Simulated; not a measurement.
# FeCo/AlN/Ag: conductance against the thickness of the layer, part 2 of 7

Aim: the conductance of FeCo/AlN/Ag junctions as the barrier thickens. The lower electrode is FeCo B2(001), the upper one Ag fcc(001); the barrier is AlN rock salt(001) (non-polar). In the first transport cell, after relaxation, the nearest pair of electrode and barrier is Co–N at 2.04 Å, along the normal, at the lower face and Ag–N at 2.59 Å, along the normal, at the upper one. All share a net of side 2.859 Å, which strains the lower electrode by +0.7 %, the upper one by -2.6 % and the barrier by -0.7 %, against typed lattice constants near PBE's. The first steps treat the bulk electrodes alone.

PBE DFT, plane waves, PAW files (the session's first sound run).

So far. Step 2 (The strained electrode, electrode FeCo B2(001), k-mesh …): Little changed from the start: no atom moved by 0.005 Å and no cell edge by 0.1 %.

The structure was built from a prototype and need not be the compound's stable phase.

## 4. Relaxing the interfaces

System of this step: FeCo/AlN/Ag. The cell holds 16 atoms: 2 Fe, 2 Co, 4 N, 4 Al and 4 Ag. Cell: a = 2.859 Å, b = 2.859 Å, c = 36.940 Å, α = 90.0°, β = 90.0°, γ = 90.0°. Vacuum lies along c.

The starting distances are typed guesses, too rough for a quantity that is exponential in distance. A short slab in vacuum serves: only the barrier and the layers next to it are taken over, and later cells can add or drop layers in the barrier's middle. The dipole correction removes the field that unlike faces would set up across the vacuum.

File input.yaml:

```yaml
crystal:
  lattice:
    - [2.859, 0.0, 0.0]
    - [0.0, 2.859, 0.0]
    - [0.0, 0.0, 36.9402531929]
  atoms:
    - { symbol: Fe, position: [0.0, 0.0, 0.2165659222], spin: 2.4 }
    - { symbol: Co, position: [0.5, 0.5, 0.254826353], spin: 1.7 }
    - { symbol: Fe, position: [0.0, 0.0, 0.2930867838], spin: 2.4 }
    - { symbol: Co, position: [0.5, 0.5, 0.3313472145], spin: 1.7 }
    - { symbol: "N", position: [0.5, 0.5, 0.3860301099] }
    - { symbol: Al, position: [0.0, 0.0, 0.3860301099] }
    - { symbol: "N", position: [0.0, 0.0, 0.4413726434] }
    - { symbol: Al, position: [0.5, 0.5, 0.4413726434] }
    - { symbol: "N", position: [0.5, 0.5, 0.4967151769] }
    - { symbol: Al, position: [0.0, 0.0, 0.4967151769] }
    - { symbol: "N", position: [0.0, 0.0, 0.5520577103] }
    - { symbol: Al, position: [0.5, 0.5, 0.5520577103] }
    - { symbol: Ag, position: [0.0, 0.0, 0.6118840463] }
    - { symbol: Ag, position: [0.5, 0.5, 0.6690673902] }
    - { symbol: Ag, position: [0.0, 0.0, 0.726250734] }
    - { symbol: Ag, position: [0.5, 0.5, 0.7834340778] }
magnetization:
  spin_polarized: true
kpoints:
  mp_grid: { grid: [8, 8, 1] }
scf:
  occupations: { method: fermi_dirac, width: 0.1 }
  max_iter: 150
hamiltonian:
  xc: pbe
efield:
  axis: 3
  dipole_correction: true
relax:
  f_tol: 0.04
  max_steps: 60
output:
  forces: true
```

Command:

```bash
$ dft run input.yaml --threads 4 --pin off --max-ram 10240MiB --backend cpu --events-out ev --progress --plain --runs-dir out
```

Numbers of over 12 decimals in the logs are rounded to 6 here.

Output:

```text
[...]
Crystal: 16 atoms, lattice volume = 301.945 Å³
Basis set: ecut = 420 eV, 5919 PW (Γ), exchange–correlation on 40×40×500 points (8 copies of the dense FFT grid, shifted against one another)
Bands: 110, of which v1, the nominal top of the filled ones, is band 87 counted from 1 (86 counted from 0)
Symmetry: 8 space group operations
k-points: 15 of 64
[...]
Starting moments: Σ|m| = 8.2 μB on 4 of 16 sites
[...]
SCF iter   1: F=—  HF=-53275.320426 eV  |F-HF|=—  |Δ(HF+E_count)|=         —  Δρ=5.38e-2 (↑5.13e-2 ↓5.38e-2)  dr2=2.67e2  dr2_m=8.75e-1  M=8.498 μB ∫|m|=8.667 μB  β_m=1.00  ethr=3.10e-3  p=-0.000 e·Å  D=-1.84e-9 V/Å  ΔV_dip=0.00 eV  dr2_dipole=2.00e2  V_vac-E_F(+/−)=6.31/6.31 eV  ⟨swp⟩=9.3  Hψ=15922  notcnv=0  defer=51
[...]
efield: sawtooth ramp at fractional position 0.9500 (placed from the atoms, in the widest stretch of the axis that holds none; the zero of the levels goes with the place), width 0.1000; the density the first Hamiltonian is built on has a dipole p = -0.000 e·Å; the dipole correction subtracts the counter field D = -1.84e-9 V/Å, which shifts the + side's vacuum level by +0.00 eV against the − side's; the planar-averaged density in the ramp window peaks in size at 4.9e-6 e/Å³
[...]
spin=Collinear: LDOS preconditioning applied to the charge; magnetization (m = ρ↑ − ρ↓) channel mixes plain (no charge-response kernel on spin).
SCF iter   2: F=—  HF=-53267.180762 eV  |F-HF|=—  |Δ(HF+E_count)|=    8.14e0  Δρ=2.55e-2 (↑2.55e-2 ↓2.19e-2)  dr2=9.10e1  dr2_m=1.17e-1  M=8.591 μB ∫|m|=9.024 μB  β_m=0.39  ethr=3.10e-3  p=0.002 e·Å  D=1.21e-3 V/Å  ΔV_dip=-0.04 eV  dr2_dipole=7.02e1  V_vac-E_F(+/−)=5.37/5.41 eV  ⟨swp⟩=3.1  Hψ=6332  notcnv=0  defer=208
density mixer auto → msr1: a metal under ldos (density of states about μ 1.05 of a free-electron gas's, 80 screened modes)
SCF iter   3: F=—  HF=-53266.997216 eV  |F-HF|=—  |Δ(HF+E_count)|=   1.84e-1  Δρ=1.12e-2 (↑1.12e-2 ↓7.88e-3)  dr2=1.95e0  dr2_m=1.07e-1  M=8.785 μB ∫|m|=9.437 μB  β_m=0.41  ethr=3.10e-3  p=0.004 e·Å  D=2.37e-3 V/Å  ΔV_dip=-0.09 eV  dr2_dipole=4.76e-1  V_vac-E_F(+/−)=4.45/4.54 eV  ⟨swp⟩=3.2  Hψ=6184  notcnv=0  defer=203
[...]
SCF iter  12: F=-53267.634145 eV  HF=-53267.634184 eV  |F-HF|=3.91e-5  |Δ(HF+E_count)|=   2.73e-6  Δρ=6.11e-5 (↑1.47e-5 ↓6.11e-5)  dr2=3.62e-5  dr2_m=2.15e-6  M=9.010 μB ∫|m|=9.653 μB  ethr=8.17e-9  p=-0.020 e·Å  D=-1.22e-2 V/Å  ΔV_dip=0.45 eV  dr2_dipole=5.05e-6  V_vac-E_F(+/−)=4.30/3.84 eV  ⟨swp⟩=3.0  Hψ=12189  notcnv=0
SCF 1 converged in 12 iterations: F = -53267.634145 eV  dr2 = 3.62e-5
[...]
relax step   1: F+E_penalty+E_count = -53267.63414466 eV  Δ(F+E_penalty+E_count) = +0.000e0 eV  max|allowed force component| = 1.479e0 eV/Å  Δτ_max = 0.0000 Å  (12 SCF iters, dr2 threshold 4.00e-5 eV, accepted)
[...]
SCF iter   1: F=—  HF=-53267.923765 eV  |F-HF|=—  |Δ(HF+E_count)|=         —  Δρ=4.67e-3 (↑4.34e-3 ↓4.67e-3)  dr2=2.81e-1  dr2_m=1.52e-2  M=8.996 μB ∫|m|=9.629 μB  β_m=1.00  ethr=1.51e-4  p=-0.020 e·Å  D=-1.22e-2 V/Å  ΔV_dip=0.45 eV  dr2_dipole=2.69e-2  V_vac-E_F(+/−)=4.30/3.85 eV  ⟨swp⟩=1.8  Hψ=13342  notcnv=0  defer=243
efield: sawtooth ramp at fractional position 0.9500 (handed on by an earlier solve), width 0.1000; the density the first Hamiltonian is built on has a dipole p = -0.020 e·Å; the dipole correction subtracts the counter field D = -1.22e-2 V/Å, which shifts the + side's vacuum level by +0.45 eV against the − side's; the planar-averaged density in the ramp window peaks in size at 7.8e-6 e/Å³
[...]
SCF iter   2: F=—  HF=-53267.884762 eV  |F-HF|=—  |Δ(HF+E_count)|=   3.90e-2  Δρ=2.32e-3 (↑2.30e-3 ↓2.32e-3)  dr2=6.06e-2  dr2_m=1.87e-4  M=9.002 μB ∫|m|=9.634 μB  β_m=0.40  ethr=1.51e-4  p=-0.018 e·Å  D=-1.09e-2 V/Å  ΔV_dip=0.40 eV  dr2_dipole=1.05e-3  V_vac-E_F(+/−)=4.23/3.82 eV  ⟨swp⟩=1.9  Hψ=3736  notcnv=0  defer=262
[...]
SCF iter   7: F=-53267.873479 eV  HF=-53267.873500 eV  |F-HF|=2.12e-5  |Δ(HF+E_count)|=   1.44e-5  Δρ=6.09e-5 (↑3.25e-5 ↓6.09e-5)  dr2=2.69e-5  dr2_m=1.73e-6  M=8.988 μB ∫|m|=9.619 μB  ethr=5.75e-8  p=-0.017 e·Å  D=-1.02e-2 V/Å  ΔV_dip=0.38 eV  dr2_dipole=6.80e-8  V_vac-E_F(+/−)=4.23/3.85 eV  ⟨swp⟩=3.0  Hψ=12007  notcnv=0
SCF 2 converged in 7 iterations: F = -53267.873479 eV  dr2 = 2.69e-5
relax step   2: F+E_penalty+E_count = -53267.87347891 eV  Δ(F+E_penalty+E_count) = -2.393e-1 eV  max|allowed force component| = 6.061e-1 eV/Å  Δτ_max = 0.1844 Å  (7 SCF iters, dr2 threshold 1.00e-4 eV, accepted)
SCF iter   1: F=—  HF=-53267.968811 eV  |F-HF|=—  |Δ(HF+E_count)|=         —  Δρ=4.79e-3 (↑3.72e-3 ↓4.79e-3)  dr2=1.24e-1  dr2_m=3.12e-2  M=9.025 μB ∫|m|=9.638 μB  β_m=1.00  ethr=7.27e-4  p=-0.017 e·Å  D=-1.02e-2 V/Å  ΔV_dip=0.38 eV  dr2_dipole=2.96e-2  V_vac-E_F(+/−)=4.22/3.84 eV  ⟨swp⟩=4.9  Hψ=8345  notcnv=0  defer=269
[...]
SCF iter   8: F=-53267.960407 eV  HF=-53267.960424 eV  |F-HF|=1.71e-5  |Δ(HF+E_count)|=   1.56e-6  Δρ=2.67e-5 (↑9.95e-6 ↓2.67e-5)  dr2=9.30e-6  dr2_m=3.55e-7  M=9.000 μB ∫|m|=9.611 μB  ethr=2.46e-9  p=-0.016 e·Å  D=-9.67e-3 V/Å  ΔV_dip=0.36 eV  dr2_dipole=8.58e-6  V_vac-E_F(+/−)=4.22/3.87 eV  ⟨swp⟩=2.5  Hψ=11625  notcnv=0
SCF 3 converged in 8 iterations: F = -53267.960407 eV  dr2 = 9.30e-6
relax step   3: F+E_penalty+E_count = -53267.96040703 eV  Δ(F+E_penalty+E_count) = -8.693e-2 eV  max|allowed force component| = 1.655e-1 eV/Å  Δτ_max = 0.1453 Å  (8 SCF iters, dr2 threshold 2.30e-5 eV, accepted)
[...]
relax step   4: F+E_penalty+E_count = -53267.95840626 eV  Δ(F+E_penalty+E_count) = +2.001e-3 eV  max|allowed force component| = 4.925e-1 eV/Å  Δτ_max = 0.0769 Å  (8 SCF iters, dr2 threshold 2.04e-6 eV, rejected (line search))
[...]
relax step   5: F+E_penalty+E_count = -53267.96808388 eV  Δ(F+E_penalty+E_count) = -7.677e-3 eV  max|allowed force component| = 4.049e-2 eV/Å  Δτ_max = 0.0373 Å  (10 SCF iters, accepted)
[...]
relax step   6: F+E_penalty+E_count = -53267.97228994 eV  Δ(F+E_penalty+E_count) = -4.206e-3 eV  max|allowed force component| = 4.380e-2 eV/Å  Δτ_max = 0.0811 Å  (12 SCF iters, accepted)
[...]
relax step   7: F+E_penalty+E_count = -53267.97233975 eV  Δ(F+E_penalty+E_count) = -4.981e-5 eV  max|allowed force component| = 6.682e-2 eV/Å  Δτ_max = 0.0084 Å  (11 SCF iters, accepted)
[...]
relax step   8: F+E_penalty+E_count = -53267.97248922 eV  Δ(F+E_penalty+E_count) = -1.495e-4 eV  max|allowed force component| = 1.558e-2 eV/Å  Δτ_max = 0.0035 Å  (6 SCF iters, dr2 threshold 4.47e-6 eV, accepted)
[...]
SCF iter   4: F=-53267.972490 eV  HF=-53267.972490 eV  |F-HF|=8.68e-8  |Δ(HF+E_count)|=   1.43e-8  Δρ=3.32e-6 (↑5.01e-7 ↓3.32e-6)  dr2=7.09e-8  dr2_m=6.08e-9  M=8.999 μB ∫|m|=9.617 μB  ethr=3.66e-11  p=-0.015 e·Å  D=-9.14e-3 V/Å  ΔV_dip=0.34 eV  dr2_dipole=1.98e-8  V_vac-E_F(+/−)=4.20/3.86 eV  ⟨swp⟩=2.3  Hψ=9180  notcnv=0
SCF 9 converged in 4 iterations: F = -53267.972490 eV  dr2 = 7.09e-8
relax step   9: F+E_penalty+E_count = -53267.97248990 eV  Δ(F+E_penalty+E_count) = -6.737e-7 eV  max|allowed force component| = 1.572e-2 eV/Å  Δτ_max = 0.0000 Å  (4 SCF iters, accepted)
SCF converged after 4 iterations
Magnetization: 8.9994 μB (91.4997 up, 82.5003 down)
Absolute magnetization: 9.6191 μB (∫|ρ↑−ρ↓|, with the PAW one-centre terms)
[...]
Per-site moments (μB) at R_I (Å): [(2.960130, 0.995491), (1.774881, 0.995491), (2.781258, 0.984759), (1.495917, 0.840055), (0.00665652, 0.834465), (-0.00574482, 0.834465), (-0.000844807, 0.833932), (0.0022057, 0.833932), (-0.000133909, 0.833948), (-5.581894362083018e-5, 0.833948), (2.647292404313431e-5, 0.834031), (-6.723781309180884e-6, 0.834031), (6.9110734302923316e-6, 1.070422), (5.83291518997313e-6, 1.179338), (1.1771879315857914e-5, 1.179338), (1.381934424823358e-5, 1.179338)]
Free energy (F): -53267.972490 eV
[...]
Internal energy: -53267.822868 eV  (E = F + TS)
E sigma→0 (E₀):  -53267.897679 eV
Entropy (-TS):   -0.149622 eV (-9.351 meV/atom)
Fermi energy:    7.935885 eV
Dipole field:    D = -0.008988 V/Å  (p = -0.014997 e·Å, saw-weighted, corrected)
Work function:   Φ+ = 4.2001 eV   Φ− = 3.8681 eV
Levels:          The Fermi level and band energies are counted from a zero that moves with the ramp; work functions are not
[...]
--- Forces (eV/Å), atoms counted from 1 ---
  atom   1  Fe     0.00000000     0.00000000    -0.00180513
  atom   2  Co     0.00000000     0.00000000     0.00196041
  atom   3  Fe    -0.00000000     0.00000000    -0.00100751
  atom   4  Co     0.00000000     0.00000000     0.00316878
  atom   5  N      0.00000000     0.00000000     0.00812543
  atom   6  Al     0.00000000     0.00000000    -0.01087412
  atom   7  N     -0.00000000     0.00000000    -0.00364455
  atom   8  Al    -0.00000000     0.00000000     0.00753715
  atom   9  N     -0.00000000     0.00000000     0.00567721
  atom  10  Al     0.00000000     0.00000000    -0.00787852
  atom  11  N      0.00000000     0.00000000    -0.01572235
  atom  12  Al     0.00000000     0.00000000     0.01161434
  atom  13  Ag    -0.00000000     0.00000000     0.00329419
  atom  14  Ag     0.00000000     0.00000000    -0.00078067
  atom  15  Ag    -0.00000000     0.00000000     0.00012552
  atom  16  Ag    -0.00000000     0.00000000     0.00019457
  max |Σ_I F_I| component: 1.53e-5 eV/Å
--- Relaxed structure (9 steps of the walk, 8 accepted, 0 SCFs on fresh bases) ---
  F+E_penalty+E_count = -53267.97248990 eV   max|allowed force component| = 1.572e-2 eV/Å
  atoms:
    - { symbol: Fe, position: [0, 0.0, 0.217470] }
    - { symbol: Co, position: [0.5, 0.5, 0.253149] }
    - { symbol: Fe, position: [0, 0.0, 0.293356] }
    - { symbol: Co, position: [0.5, 0.5, 0.327729] }
    - { symbol: N, position: [0.5, 0.5, 0.382858] }
    - { symbol: Al, position: [0, 0.0, 0.380874] }
    - { symbol: N, position: [0, 0.0, 0.437968] }
    - { symbol: Al, position: [0.5, 0.5, 0.437646] }
    - { symbol: N, position: [0.5, 0.5, 0.493509] }
    - { symbol: Al, position: [0, 0.0, 0.493045] }
    - { symbol: N, position: [0, 0.0, 0.549444] }
    - { symbol: Al, position: [0.5, 0.5, 0.548541] }
    - { symbol: Ag, position: [0, 0.0, 0.619691] }
    - { symbol: Ag, position: [0.5, 0.5, 0.676545] }
    - { symbol: Ag, position: [0, 0.0, 0.734977] }
    - { symbol: Ag, position: [0.5, 0.5, 0.792009] }
```

Run time: 4.4 min. Hardware: 4 threads of Arm Neoverse V1, shared host; peak memory 1.5 GiB; 17 min of CPU time.

The steps of the relaxation:

| step | energy less that of the first step (eV) | largest force component (eV/Å) |
| --- | --- | --- |
| 1 | 0.0000 | 1.4792 |
| 2 | -0.2393 | 0.6061 |
| 3 | -0.3263 | 0.1655 |
| 4 | -0.3243 | 0.4925 |
| 5 | -0.3339 | 0.0405 |
| 6 | -0.3381 | 0.0438 |
| 7 | -0.3382 | 0.0668 |
| 8 | -0.3383 | 0.0156 |
| 9 | -0.3383 | 0.0157 |

Relaxation step 4 was tried and not accepted.

Forces are held to the 8 operations that the run works with; a distortion that breaks them can't arise in this run.

The atoms that moved most (Å):

| atom | dx | dy | dz | length |
| --- | --- | --- | --- | --- |
| Ag15 | 0.000 | 0.000 | 0.322 | 0.322 |
| Ag16 | 0.000 | 0.000 | 0.317 | 0.317 |
| Ag13 | 0.000 | 0.000 | 0.288 | 0.288 |
| Ag14 | 0.000 | 0.000 | 0.276 | 0.276 |
| Al6 | 0.000 | 0.000 | -0.190 | 0.190 |
| Al8 | 0.000 | 0.000 | -0.138 | 0.138 |
| Al10 | 0.000 | 0.000 | -0.136 | 0.136 |
| Co4 | 0.000 | 0.000 | -0.134 | 0.134 |

This step gave:

```
free energy               : -53267.9725 eV
Fermi energy              : 7.936 eV
magnetization             : 8.999 μB
absolute magnetization    : 9.619 μB
work function, upper face : 4.200 eV
work function, lower face : 3.868 eV
dipole moment             : -0.01500 e·Å
dipole field              : -0.008988 V/Å
```

The largest force component on a free atom ends at 0.016 eV/Å. The work functions of the outer faces are 3.87 and 4.20 eV.

[end of part 2 of 7]

[Logs are printed without paths, hosts, clocks, repeated set-up lines and the standing remarks that a program may print on its own settings, such as how far it seeks lower states.]

[Hosts, paths, dates, database ids (printed as entryN), source tags and the programs' standing remarks are cut or masked in the printed files.]
